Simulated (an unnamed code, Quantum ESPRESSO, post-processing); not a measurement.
# Calculated records

## vacuum gap of 6.0 Å between two Pb(111) faces: ballistic transmission

The cell holds 12 atoms: 12 Pb. Cell: a = 3.557 Å, b = 3.557 Å, c = 37.945 Å, α = 90.0°, β = 90.0°, γ = 60.0°. It derives from Pb. Regions: left lead, 6 atoms (6 Pb); right lead, 6 atoms (6 Pb). The structure is stacked along c, and the current runs across the ab planes.

```xyz
12
Lattice="3.5567 0.0000 0.0000 1.7784 3.0802 0.0000 0.0000 0.0000 37.9448" Properties=species:S:1:pos:R:3
Pb    0.0000    0.0000    0.0000
Pb    1.7784    1.0267    2.9041
Pb    3.5567    2.0535    5.8081
Pb    0.0000    0.0000    8.7122
Pb    1.7784    1.0267   11.6163
Pb    3.5567    2.0535   14.5204
Pb    0.0000    0.0000   20.5204
Pb    1.7784    1.0267   23.4244
Pb    3.5567    2.0535   26.3285
Pb    0.0000    0.0000   29.2326
Pb    1.7784    1.0267   32.1366
Pb    3.5567    2.0535   35.0407
```

```
method                                                     : plane-wave DFT, PBE, GBRV ultrasoft pseudopotentials (and 3 further levels or steps)
program                                                    : Quantum ESPRESSO 7.5, the unnamed code and post-processing
settings of one run                                        : cutoff 40 Ry, smearing, Marzari-Vanderbilt smearing, smearing width 0.01 Ry, SCF threshold 1.00e-7 Ry, gbrv-pbe-1.5 potentials, 8×8×1 k-mesh, mpi ranks 4, pools 4, omp threads 1
notes                                                      : the unnamed code finds a step of 157 meV across the lead’s period inside the junction cell: the lead is too short to be bulk-like, which bears on both codes. Points with over 2.5 times the mean carry 58 % of T, so the mean leans on few points, and the mesh was not tested. The geometry is as built, not relaxed, and the leads are short. Semilocal functionals lack the image potential in a vacuum gap. Spin-orbit coupling is left out; depending on the atoms that carry the levels of interest, it can split and shift them by tenths of an eV to an eV or more.
conductance from T at the Fermi level, a cell (G₀ = 2e²/h) : 0.0329 G₀
conductance per area                                       : 23.3 S/μm²
lead channels per spin                                     : 1.23
the same conductance by unnamed                            : 0.0365 G₀
```

The junction conducts 0.0329 G₀ a cell at the Fermi level (PBE, GBRV ultrasoft). At the Fermi level the junction passes 2.7 % of what the leads offer.

Wall times in the study that this comes from, which may hold more runs than are used here (PBE, Pb, 12 atoms), on shared hosts:

| program | run | k-mesh | cutoff | hardware | wall time |
| --- | --- | --- | --- | --- | --- |
| unnamed code | SCF and transmission | 8×8×1 | 420 eV | 4 threads of Arm Neoverse V2 | 17 s |

Each time is that of one step. Some steps read the files of earlier runs, which need not all be listed here.

[Logs are printed without paths, hosts, clocks, repeated set-up lines and the standing remarks that a program may print on its own settings, such as how far it seeks lower states.]

[Hosts, paths, dates, database ids (printed as entryN), source tags and the programs' standing remarks are cut or masked in the printed files.]

[Maps of the electrostatic potential energy from the unnamed code leave out the sawtooth potential of an applied field or a dipole correction, so their vacuum need not be flat; planar profiles and work functions include it.]
